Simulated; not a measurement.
# A single-molecule junction: cyclohexane-1,4-diyl with amine ends, between Cu (111) faces with adatoms

Wanted: the relaxed junction, T(E), conductance and thermopower.

Program: an electronic-structure code. Level of theory: DFT PBE, plane waves, PAW; relaxation of a junction, electrodes held but for their tips, in the first sound run; inputs show where later runs differ. Results are calculated unless marked as measured.

### Step 1. Starting point

The cell holds 69 atoms: 47 Cu, 2 N, 6 C and 14 H. Its edges and angles: a = 7.700 Å, b = 7.700 Å, c = 20.762 Å, α = 90.0°, β = 90.0°, γ = 60.0°. Electrodes: Cu (111) 3x3 face with an adatom; the apex atoms were set 8.481 Å apart; the free molecule is NC1CCC(N)CC1. Regions: lower lead, 28 atoms (28 Cu); bridge, 22 atoms (2 N, 6 C and 14 H); upper lead, 19 atoms (19 Cu). The structure is stacked along c, and the current runs across the ab planes.

### Step 2. Relaxing the junction

The bridge and the electrodes' tips relax, while 45 atoms stay at the lead's spacing, so that the ends still repeat as a lead.

Input file input.yaml:

```yaml
crystal:
  lattice:
    - [7.7003928471, 0.0, 0.0]
    - [3.8501964236, 6.6687358247, 0.0]
    - [0.0, 0.0, 20.7624882308]
  atoms:
    - { symbol: Cu, position: [0.833333333, 0.833333333, 0.0] }
    - { symbol: Cu, position: [0.833333333, 0.166666667, 0.0] }
    - { symbol: Cu, position: [0.833333333, 0.5, 0.0] }
    - { symbol: Cu, position: [0.166666667, 0.833333333, 0.0] }
    - { symbol: Cu, position: [0.166666667, 0.166666667, 0.0] }
    - { symbol: Cu, position: [0.166666667, 0.5, 0.0] }
    - { symbol: Cu, position: [0.5, 0.833333333, 0.0] }
    - { symbol: Cu, position: [0.5, 0.166666667, 0.0] }
    - { symbol: Cu, position: [0.5, 0.5, 0.0] }
    - { symbol: Cu, position: [0.944444444, 0.944444444, 0.100940767] }
    - { symbol: Cu, position: [0.944444444, 0.277777778, 0.100940767] }
    - { symbol: Cu, position: [0.944444444, 0.611111111, 0.100940767] }
    - { symbol: Cu, position: [0.277777778, 0.944444444, 0.100940767] }
    - { symbol: Cu, position: [0.277777778, 0.277777778, 0.100940767] }
    - { symbol: Cu, position: [0.277777778, 0.611111111, 0.100940767] }
    - { symbol: Cu, position: [0.611111111, 0.944444444, 0.100940767] }
    - { symbol: Cu, position: [0.611111111, 0.277777778, 0.100940767] }
    - { symbol: Cu, position: [0.611111111, 0.611111111, 0.100940767] }
    - { symbol: Cu, position: [0.055555556, 0.055555556, 0.201881533] }
    - { symbol: Cu, position: [0.055555556, 0.388888889, 0.201881533] }
    - { symbol: Cu, position: [0.055555556, 0.722222222, 0.201881533] }
    - { symbol: Cu, position: [0.388888889, 0.055555556, 0.201881533] }
    - { symbol: Cu, position: [0.388888889, 0.388888889, 0.201881533] }
    - { symbol: Cu, position: [0.388888889, 0.722222222, 0.201881533] }
    - { symbol: Cu, position: [0.722222222, 0.055555556, 0.201881533] }
    - { symbol: Cu, position: [0.722222222, 0.388888889, 0.201881533] }
    - { symbol: Cu, position: [0.722222222, 0.722222222, 0.201881533] }
    - { symbol: Cu, position: [0.5, 0.5, 0.295756446] }
    - { symbol: "N", position: [0.308374465, 0.550825147, 0.37869025] }
    - { symbol: C, position: [0.436687717, 0.471480521, 0.435479572] }
    - { symbol: C, position: [0.310798009, 0.495362096, 0.495536663] }
    - { symbol: C, position: [0.441392455, 0.422323799, 0.555994028] }
    - { symbol: C, position: [0.563311422, 0.528518081, 0.564520198] }
    - { symbol: C, position: [0.689200943, 0.50463657, 0.504463066] }
    - { symbol: C, position: [0.558606154, 0.577675304, 0.444005804] }
    - { symbol: "N", position: [0.691624975, 0.449173005, 0.621309458] }
    - { symbol: H, position: [0.208109828, 0.69952239, 0.384897906] }
    - { symbol: H, position: [0.22486839, 0.482478595, 0.373651031] }
    - { symbol: H, position: [0.540763079, 0.311315739, 0.427329161] }
    - { symbol: H, position: [0.231965122, 0.41071524, 0.48978779] }
    - { symbol: H, position: [0.195381787, 0.653259653, 0.502019151] }
    - { symbol: H, position: [0.345357353, 0.448814059, 0.598144037] }
    - { symbol: H, position: [0.541964383, 0.259495534, 0.552554132] }
    - { symbol: H, position: [0.459236355, 0.688682906, 0.572670673] }
    - { symbol: H, position: [0.768034089, 0.589283183, 0.510211946] }
    - { symbol: H, position: [0.804616826, 0.346738989, 0.497980495] }
    - { symbol: H, position: [0.458033919, 0.740503463, 0.447445862] }
    - { symbol: H, position: [0.65464094, 0.551185632, 0.401855766] }
    - { symbol: H, position: [0.775132256, 0.517518447, 0.626348311] }
    - { symbol: H, position: [0.791888757, 0.300475642, 0.615101776] }
    - { symbol: Cu, position: [0.5, 0.5, 0.704243554] }
    - { symbol: Cu, position: [0.277777778, 0.277777778, 0.798118467] }
    - { symbol: Cu, position: [0.277777778, 0.611111111, 0.798118467] }
    - { symbol: Cu, position: [0.277777778, 0.944444444, 0.798118467] }
    - { symbol: Cu, position: [0.611111111, 0.277777778, 0.798118467] }
    - { symbol: Cu, position: [0.611111111, 0.611111111, 0.798118467] }
    - { symbol: Cu, position: [0.611111111, 0.944444444, 0.798118467] }
    - { symbol: Cu, position: [0.944444444, 0.277777778, 0.798118467] }
    - { symbol: Cu, position: [0.944444444, 0.611111111, 0.798118467] }
    - { symbol: Cu, position: [0.944444444, 0.944444444, 0.798118467] }
    - { symbol: Cu, position: [0.388888889, 0.388888889, 0.899059233] }
    - { symbol: Cu, position: [0.388888889, 0.722222222, 0.899059233] }
    - { symbol: Cu, position: [0.388888889, 0.055555556, 0.899059233] }
    - { symbol: Cu, position: [0.722222222, 0.388888889, 0.899059233] }
    - { symbol: Cu, position: [0.722222222, 0.722222222, 0.899059233] }
    - { symbol: Cu, position: [0.722222222, 0.055555556, 0.899059233] }
    - { symbol: Cu, position: [0.055555556, 0.388888889, 0.899059233] }
    - { symbol: Cu, position: [0.055555556, 0.722222222, 0.899059233] }
    - { symbol: Cu, position: [0.055555556, 0.055555556, 0.899059233] }
kpoints:
  mp_grid: { grid: [2, 2, 1] }
scf:
  occupations: { method: fermi_dirac, width: 0.1 }
hamiltonian:
  xc: pbe
relax:
  constraints:
    - { sites: [0, 1, 2, 3, 4, 5, 6, 7, 8, 9, 10, 11, 12, 13, 14, 15, 16, 17, 18, 19, 20, 21, 22, 23, 24, 25, 26, 51, 52, 53, 54, 55, 56, 57, 58, 59, 60, 61, 62, 63, 64, 65, 66, 67, 68] }
  f_tol: 0.05
  max_steps: 35
```

The run is started by

```sh
$ dft run input.yaml --threads 4 --pin off --max-ram 16384MiB --backend cpu --events-out ev --progress --plain --runs-dir out
```

Numbers of over 12 decimals in the logs are rounded to 6 here.

Log:

```text
Warning: the atoms were moved onto the symmetric positions of the space group found under crystal.symmetry.tolerance 1.0e-5 (fractional; no operation is sought that the atoms, as they stand in a round, miss by more than twice it, and no atom is moved by as much as it), and the run uses the moved positions. Before a round's move an operation carried an atom to 2.06e-5 Å from where it should land, the largest such dist [...]
Engine: dft, aarch64-unknown-linux-gnu
Pseudopotentials: kind: paw
Pseudopotential: Cu, paw, valence charge 19, recommended cutoff 420 eV (normal), Cu.paw
Pseudopotential: N, paw, valence charge 5, recommended cutoff 420 eV (normal), N.paw
Pseudopotential: C, paw, valence charge 4, recommended cutoff 420 eV (normal), C.paw
Pseudopotential: H, paw, valence charge 1, recommended cutoff 420 eV (normal), H.paw
Functional definition: PBE
  parameter kappa = 0.804
  parameter beta = 0.066725
  exchange = pbe_x(kappa = kappa, mu = beta*pi^2/3)
  correlation = pbe_c(beta = beta)
Crystal: 69 atoms, lattice volume = 1066.193 Å³
Basis set: ecut = 420 eV, 20787 PW (Γ), exchange–correlation on 108×108×288 points (8 copies of the dense FFT grid, shifted against one another)
Bands: 565, of which v1, the nominal top of the filled ones, is band 471 counted from 1 (470 counted from 0)
Symmetry: 2 space group operations
Space group: P-1 (ITA 2), of the structure as read, at distance tolerance 1.0e-4 Å
k-points: 4
Non-local potential: Cu, projectors of the file, l = 0: 3, l = 1: 2, l = 2: 3, l = 3: 1
Non-local potential: N, projectors of the file, l = 0: 2, l = 1: 2, l = 2: 1
Non-local potential: C, projectors of the file, l = 0: 2, l = 1: 2, l = 2: 1
Non-local potential: H, projectors of the file, l = 0: 2, l = 1: 1
PAW form: soft (Blöchl's): semilocal exchange-correlation on the pseudo side does not see the compensation charge
PAW one-centre angular grid: Cu, 590 points (default); XC on 64 Gauss nodes
PAW one-centre angular grid: N, 110 points (default); XC on 64 Gauss nodes
PAW one-centre angular grid: C, 110 points (default); XC on 64 Gauss nodes
PAW one-centre angular grid: H, 110 points (default); XC on 64 Gauss nodes
Initial density: superposition of atomic densities (neutral atoms: chi_scale 0, normalization atom), corrected by the library's trained network
Initial wavefunctions: pseudopotential atomic-orbital guess
Functional: x = pbe(κ = 0.804, μ = 0.219515), c = pbe(β = 0.066725)
SCF iter   1: F=—  HF=-313872.612839 eV  |F-HF|=—  |Δ(HF+E_count)|=         —  Δρ=4.49e-3  dr2=7.78e-1  ethr=1.77e-3  ⟨swp⟩=6.0  Hψ=8241  notcnv=0  defer=151
preconditioner: auto → LDOS  [metal: Δε(μ)=0.011 eV  Ē_g=8.659 eV  σ=0.100 eV  W_gap=0.03  n_scr=358 (ndim 8)  ℏωp=27.0 eV  f_vac=0.344  D(μ)=27.11/eV (n_scr^D=188)  β→1.0]
SCF iter   2: F=—  HF=-313872.507574 eV  |F-HF|=—  |Δ(HF+E_count)|=   1.05e-1  Δρ=5.55e-3  dr2=2.62e-1  ethr=8.27e-5  ⟨swp⟩=2.0  Hψ=3833  notcnv=0  defer=273
SCF iter   3: F=—  HF=-313872.533646 eV  |F-HF|=—  |Δ(HF+E_count)|=   2.61e-2  Δρ=6.99e-3  dr2=3.08e-1  ethr=2.79e-5  ⟨swp⟩=2.0  Hψ=4166  notcnv=0  defer=266
SCF iter   4: F=—  HF=-313872.468826 eV  |F-HF|=—  |Δ(HF+E_count)|=   6.48e-2  Δρ=2.09e-3  dr2=4.04e-2  ethr=2.79e-5  ⟨swp⟩=2.0  Hψ=3059  notcnv=0  defer=266
SCF iter   5: F=—  HF=-313872.460964 eV  |F-HF|=—  |Δ(HF+E_count)|=   7.86e-3  Δρ=7.67e-4  dr2=5.27e-3  ethr=4.29e-6  ⟨swp⟩=2.0  Hψ=3174  notcnv=0  defer=266
SCF iter   6: F=—  HF=-313872.460320 eV  |F-HF|=—  |Δ(HF+E_count)|=   6.44e-4  Δρ=2.35e-4  dr2=8.52e-4  ethr=5.60e-7  ⟨swp⟩=2.0  Hψ=3293  notcnv=0  defer=261
SCF iter   7: F=—  HF=-313872.460396 eV  |F-HF|=—  |Δ(HF+E_count)|=   7.59e-5  Δρ=1.16e-4  dr2=2.35e-4  ethr=9.05e-8  ⟨swp⟩=2.0  Hψ=3282  notcnv=0  defer=261
SCF iter   8: F=-313872.460372 eV  HF=-313872.460401 eV  |F-HF|=2.81e-5  |Δ(HF+E_count)|=   4.56e-6  Δρ=4.54e-5  dr2=3.51e-5  ethr=6.64e-9  ⟨swp⟩=3.0  Hψ=7805  notcnv=0
SCF 1 converged in 8 iterations: F = -313872.460372 eV  dr2 = 3.51e-5
  greatest PAW one-centre occupation: 1.000 electrons in one spin orbital (limit 2), on the Cu atom at site 50 (counted from 0), in its partial waves of l = 0
relax step   1: F+E_penalty+E_count = -313872.46037241 eV  Δ(F+E_penalty+E_count) = +0.000e0 eV  max|allowed force component| = 7.153e-1 eV/Å  Δτ_max = 0.0000 Å  (8 SCF iters, dr2 threshold 6.25e-5 eV, accepted)
Initial density: handed on by an earlier stage of this run
Initial wavefunctions: those handed on with the density
iter 1 solved again at ethr=2.26e-5 eV; its pass at ethr=3.10e-3 eV (dr2=2.13e-1 eV) is discarded
SCF iter   1: F=—  HF=-313872.674335 eV  |F-HF|=—  |Δ(HF+E_count)|=         —  Δρ=7.27e-3  dr2=2.14e-1  ethr=2.26e-5  ⟨swp⟩=2.0  Hψ=7994  notcnv=0  defer=248
preconditioner: auto → LDOS  [metal: Δε(μ)=0.113 eV  Ē_g=8.505 eV  σ=0.100 eV  W_gap=0.27  n_scr=358 (ndim 8)  ℏωp=27.0 eV  f_vac=0.343  D(μ)=28.43/eV (n_scr^D=188)  β→1.0]
SCF iter   2: F=—  HF=-313872.699936 eV  |F-HF|=—  |Δ(HF+E_count)|=   2.56e-2  Δρ=3.15e-3  dr2=7.03e-2  ethr=2.26e-5  ⟨swp⟩=3.0  Hψ=3881  notcnv=0  defer=248
SCF iter   3: F=—  HF=-313872.702556 eV  |F-HF|=—  |Δ(HF+E_count)|=   2.62e-3  Δρ=3.93e-3  dr2=1.05e-1  ethr=7.47e-6  ⟨swp⟩=2.2  Hψ=4407  notcnv=0  defer=257
SCF iter   4: F=—  HF=-313872.683958 eV  |F-HF|=—  |Δ(HF+E_count)|=   1.86e-2  Δρ=9.56e-4  dr2=7.46e-3  ethr=7.47e-6  ⟨swp⟩=2.0  Hψ=3731  notcnv=0  defer=257
SCF iter   5: F=—  HF=-313872.682893 eV  |F-HF|=—  |Δ(HF+E_count)|=   1.07e-3  Δρ=3.13e-4  dr2=8.13e-4  ethr=7.92e-7  ⟨swp⟩=2.0  Hψ=3688  notcnv=0  defer=257
SCF iter   6: F=—  HF=-313872.682852 eV  |F-HF|=—  |Δ(HF+E_count)|=   4.05e-5  Δρ=9.47e-5  dr2=1.27e-4  ethr=8.64e-8  ⟨swp⟩=2.0  Hψ=3081  notcnv=0  defer=257
SCF iter   7: F=-313872.682888 eV  HF=-313872.682885 eV  |F-HF|=2.91e-6  |Δ(HF+E_count)|=   3.31e-5  Δρ=2.98e-5  dr2=1.11e-5  ethr=3.40e-9  ⟨swp⟩=2.2  Hψ=7524  notcnv=0
SCF 2 converged in 7 iterations: F = -313872.682888 eV  dr2 = 1.11e-5
relax step   2: F+E_penalty+E_count = -313872.68288836 eV  Δ(F+E_penalty+E_count) = -2.225e-1 eV  max|allowed force component| = 3.281e-1 eV/Å  Δτ_max = 0.1623 Å  (7 SCF iters, dr2 threshold 3.20e-5 eV, accepted)
SCF iter   1: F=—  HF=-313872.781722 eV  |F-HF|=—  |Δ(HF+E_count)|=         —  Δρ=1.00e-2  dr2=4.18e-1  ethr=3.78e-4  ⟨swp⟩=4.0  Hψ=5702  notcnv=0  defer=252
preconditioner: auto → LDOS  [metal: Δε(μ)=0.113 eV  Ē_g=8.526 eV  σ=0.100 eV  W_gap=0.27  n_scr=358 (ndim 8)  ℏωp=27.0 eV  f_vac=0.344  D(μ)=28.76/eV (n_scr^D=188)  β→1.0]
SCF iter   2: F=—  HF=-313872.772271 eV  |F-HF|=—  |Δ(HF+E_count)|=   9.45e-3  Δρ=2.75e-3  dr2=6.07e-2  ethr=4.44e-5  ⟨swp⟩=2.0  Hψ=3859  notcnv=0  defer=261
[...]
E_smearing   = -0.919148  (= −TS)
  E_closure    = 0.000000  (closes the sum)
  Σ components = -313872.761595   (vs F -313872.761595, Δ=0.00e0)
--- Forces (eV/Å), atoms counted from 1 ---
  atom   1  Cu    -0.00474423     0.00278352    -0.00605340
  atom   2  Cu     0.00768333    -0.01491894    -0.00726951
  atom   3  Cu     0.01995281    -0.00062126    -0.00785563
  atom   4  Cu    -0.00768333     0.01491894     0.00726951
  atom   5  Cu     0.00474423    -0.00278352     0.00605340
  atom   6  Cu    -0.01995281     0.00062126     0.00785563
  atom   7  Cu     0.01087166     0.02147942    -0.00096553
  atom   8  Cu    -0.01087166    -0.02147942     0.00096553
  atom   9  Cu     0.00000000     0.00000000     0.00000000
  atom  10  Cu    -0.00799191     0.00839191    -0.04247648
  atom  11  Cu    -0.03715249     0.02115269    -0.04725413
  atom  12  Cu    -0.01584057     0.00700513    -0.04212722
  atom  13  Cu    -0.00367018    -0.03709115    -0.04382997
  atom  14  Cu     0.02911269     0.02061475    -0.04766215
  atom  15  Cu    -0.00092180     0.00417095    -0.17863574
  atom  16  Cu     0.01741363    -0.01517719    -0.03594473
  atom  17  Cu     0.00848542    -0.01040829    -0.20289339
  atom  18  Cu     0.01400063     0.00200391    -0.21430553
  atom  19  Cu     0.01320943     0.00032654    -0.04893678
  atom  20  Cu     0.01076765    -0.01218501    -0.04194812
  atom  21  Cu    -0.01649293     0.00720583     0.01009639
  atom  22  Cu    -0.01623317     0.01530103    -0.03334059
  atom  23  Cu    -0.18484583    -0.15043660    -0.18654057
  atom  24  Cu     0.05699574     0.18567454    -0.10469490
  atom  25  Cu     0.00481359     0.02496519     0.07308774
  atom  26  Cu     0.09998351    -0.02616788     0.09615606
  atom  27  Cu    -0.02555671    -0.02379194     0.08205022
  atom  28  Cu     0.01708259    -0.00738620    -0.01043152
  atom  29  N     -0.01690399     0.00058635    -0.01103719
  atom  30  C     -0.01769612     0.01040458    -0.00675014
  atom  31  C      0.01847869    -0.00534037    -0.01222738
  atom  32  C     -0.01116178     0.02727275    -0.00729605
  atom  33  C      0.01769612    -0.01040458     0.00675014
  atom  34  C     -0.01847869     0.00534037     0.01222738
  atom  35  C      0.01116178    -0.02727275     0.00729605
  atom  36  N      0.01690399    -0.00058635     0.01103719
  atom  37  H      0.00096782    -0.01685627     0.01552381
  atom  38  H      0.01980049     0.00362512     0.02555036
  atom  39  H      0.00279198     0.01003991     0.00127578
  atom  40  H      0.00572972     0.00468863    -0.00948210
[...]
atom  58  Cu     0.01649293    -0.00720583    -0.01009639
  atom  59  Cu    -0.01076765     0.01218501     0.04194812
  atom  60  Cu    -0.01320943    -0.00032654     0.04893678
  atom  61  Cu    -0.01400063    -0.00200391     0.21430553
  atom  62  Cu    -0.00848542     0.01040829     0.20289339
  atom  63  Cu    -0.01741363     0.01517719     0.03594473
  atom  64  Cu     0.00092180    -0.00417095     0.17863574
  atom  65  Cu    -0.02911269    -0.02061475     0.04766215
  atom  66  Cu     0.00367018     0.03709115     0.04382997
  atom  67  Cu     0.01584057    -0.00700513     0.04212722
  atom  68  Cu     0.03715249    -0.02115269     0.04725413
  atom  69  Cu     0.00799191    -0.00839191     0.04247648
  max |Σ_I F_I| component: 5.55e-17 eV/Å
--- Relaxed structure (4 steps of the walk, 4 accepted, 0 SCFs on fresh bases) ---
  F+E_penalty+E_count = -313872.76159476 eV   max|allowed force component| = 2.727e-2 eV/Å
  atoms:
    - { symbol: Cu, position: [0.833333, 0.833333, 2.383359469415979e-17] }
    - { symbol: Cu, position: [0.833333, 0.166667, 2.383359469415979e-17] }
    - { symbol: Cu, position: [0.833333, 0.5, 2.383359469415979e-17] }
    - { symbol: Cu, position: [0.166667, 0.833333, 2.383359469415979e-17] }
    - { symbol: Cu, position: [0.166667, 0.166667, 2.383359469415979e-17] }
    - { symbol: Cu, position: [0.166667, 0.5, 2.383359469415979e-17] }
    - { symbol: Cu, position: [0.500000, 0.833333, 2.383359469415979e-17] }
    - { symbol: Cu, position: [0.500000, 0.166667, 2.383359469415979e-17] }
    - { symbol: Cu, position: [0.500000, 0.5, 2.383359469415979e-17] }
    - { symbol: Cu, position: [0.944444, 0.944444, 0.100941] }
    - { symbol: Cu, position: [0.944444, 0.277777778, 0.100941] }
    - { symbol: Cu, position: [0.944444, 0.611111111, 0.100941] }
    - { symbol: Cu, position: [0.277778, 0.944444, 0.100941] }
    - { symbol: Cu, position: [0.277778, 0.277777778, 0.100941] }
    - { symbol: Cu, position: [0.277778, 0.611111111, 0.100941] }
    - { symbol: Cu, position: [0.611111, 0.944444, 0.100941] }
    - { symbol: Cu, position: [0.611111, 0.277777778, 0.100941] }
    - { symbol: Cu, position: [0.611111, 0.611111111, 0.100941] }
    - { symbol: Cu, position: [0.055556, 0.055556, 0.201882] }
    - { symbol: Cu, position: [0.055556, 0.388889, 0.201882] }
    - { symbol: Cu, position: [0.055556, 0.722222, 0.201882] }
    - { symbol: Cu, position: [0.388889, 0.055556, 0.201882] }
    - { symbol: Cu, position: [0.388889, 0.388889, 0.201882] }
    - { symbol: Cu, position: [0.388889, 0.722222, 0.201882] }
    - { symbol: Cu, position: [0.722222, 0.055556, 0.201882] }
    - { symbol: Cu, position: [0.722222222, 0.388889, 0.201882] }
    - { symbol: Cu, position: [0.722222, 0.722222, 0.201882] }
    - { symbol: Cu, position: [0.498960, 0.499021, 0.292829] }
    - { symbol: N, position: [0.336111, 0.538661, 0.372961] }
    - { symbol: C, position: [0.445694, 0.468648, 0.434616] }
    - { symbol: C, position: [0.309638, 0.498649, 0.492417] }
    - { symbol: C, position: [0.431188, 0.427669, 0.554765] }
    - { symbol: C, position: [0.554306, 0.531352, 0.565384] }
    - { symbol: C, position: [0.690362, 0.501351, 0.507583] }
    - { symbol: C, position: [0.568812, 0.572331, 0.445235] }
    - { symbol: N, position: [0.663889, 0.461339, 0.627039] }
    - { symbol: H, position: [0.232206, 0.688794, 0.374904] }
    - { symbol: H, position: [0.257033, 0.467361, 0.362526] }
    - { symbol: H, position: [0.550390, 0.306553, 0.428534] }
    - { symbol: H, position: [0.227005, 0.417989, 0.484590] }
    - { symbol: H, position: [0.196437, 0.659380, 0.496394] }
    - { symbol: H, position: [0.332872, 0.455268, 0.596666] }
    - { symbol: H, position: [0.533981, 0.263945, 0.552746] }
    - { symbol: H, position: [0.449610, 0.693447, 0.571466] }
    - { symbol: H, position: [0.772995, 0.582011, 0.515410] }
    - { symbol: H, position: [0.803563, 0.340620, 0.503606] }
    - { symbol: H, position: [0.466019, 0.736055, 0.447254] }
    - { symbol: H, position: [0.667128, 0.544732, 0.403334] }
    - { symbol: H, position: [0.742967, 0.532639, 0.637474] }
    - { symbol: H, position: [0.767794, 0.311206, 0.625096] }
    - { symbol: Cu, position: [0.501040, 0.500979, 0.707171] }
    - { symbol: Cu, position: [0.277778, 0.277777778, 0.798118467] }
    - { symbol: Cu, position: [0.277778, 0.611111111, 0.798118467] }
    - { symbol: Cu, position: [0.277778, 0.944444, 0.798118467] }
    - { symbol: Cu, position: [0.611111, 0.277777778, 0.798118467] }
    - { symbol: Cu, position: [0.611111, 0.611111111, 0.798118467] }
    - { symbol: Cu, position: [0.611111, 0.944444, 0.798118467] }
    - { symbol: Cu, position: [0.944444, 0.277777778, 0.798118467] }
    - { symbol: Cu, position: [0.944444, 0.611111111, 0.798118467] }
    - { symbol: Cu, position: [0.944444, 0.944444, 0.798118467] }
    - { symbol: Cu, position: [0.388889, 0.388889, 0.899059233] }
    - { symbol: Cu, position: [0.388889, 0.722222, 0.899059233] }
    - { symbol: Cu, position: [0.388889, 0.055556, 0.899059233] }
    - { symbol: Cu, position: [0.722222222, 0.388889, 0.899059233] }
    - { symbol: Cu, position: [0.722222, 0.722222, 0.899059233] }
    - { symbol: Cu, position: [0.722222, 0.055556, 0.899059233] }
    - { symbol: Cu, position: [0.055556, 0.388889, 0.899059233] }
    - { symbol: Cu, position: [0.055556, 0.722222, 0.899059233] }
    - { symbol: Cu, position: [0.055556, 0.055556, 0.899059233] }
[key lines of the parts left out:]
SCF converged after 9 iterations
Free energy (F): -313872.761595 eV
Fermi energy:    8.241586 eV
```

It took 3.6 min on 4 threads of Arm Neoverse V2, shared host; peak memory 8.8 GiB.

This run has no spin polarisation although its electron count is odd.

The steps of the relaxation:

```tsv
step	energy less that of the first step (eV)	largest force component (eV/Å)
1	0.0000	0.7153
2	-0.2225	0.3281
3	-0.2949	0.0909
4	-0.3012	0.0273
```

Forces are held to the 2 operations that the run works with; a distortion that breaks them can't arise in this run.

The atoms that moved most (Å):

```tsv
atom	dx	dy	dz	length
H49	-0.189	0.101	0.231	0.315
H38	0.189	-0.101	-0.231	0.315
H37	0.144	-0.072	-0.207	0.263
H50	-0.144	0.072	0.207	0.263
N29	0.167	-0.081	-0.119	0.220
N36	-0.167	0.081	0.119	0.220
H41	0.032	0.041	-0.117	0.128
H46	-0.032	-0.041	0.117	0.128
```

Numbers from this step:

| Item | Value |
| --- | --- |
| energy at zero smearing | -313872.3020 eV |

The largest force component on a free atom ends at 0.027 eV/Å, under the limit of 0.05. The apex atoms end 8.60 Å apart, and their nearest bridge atoms lie at 2.01 Å (Cu–N) and 2.01 Å (Cu–N).

(Continued in part 2 of 3.)

[Logs are printed without paths, hosts, clocks, repeated set-up lines and the standing remarks that a program may print on its own settings, such as how far it seeks lower states.]

[Hosts, paths, dates, database ids (printed as entryN), source tags and the programs' standing remarks are cut or masked in the printed files.]
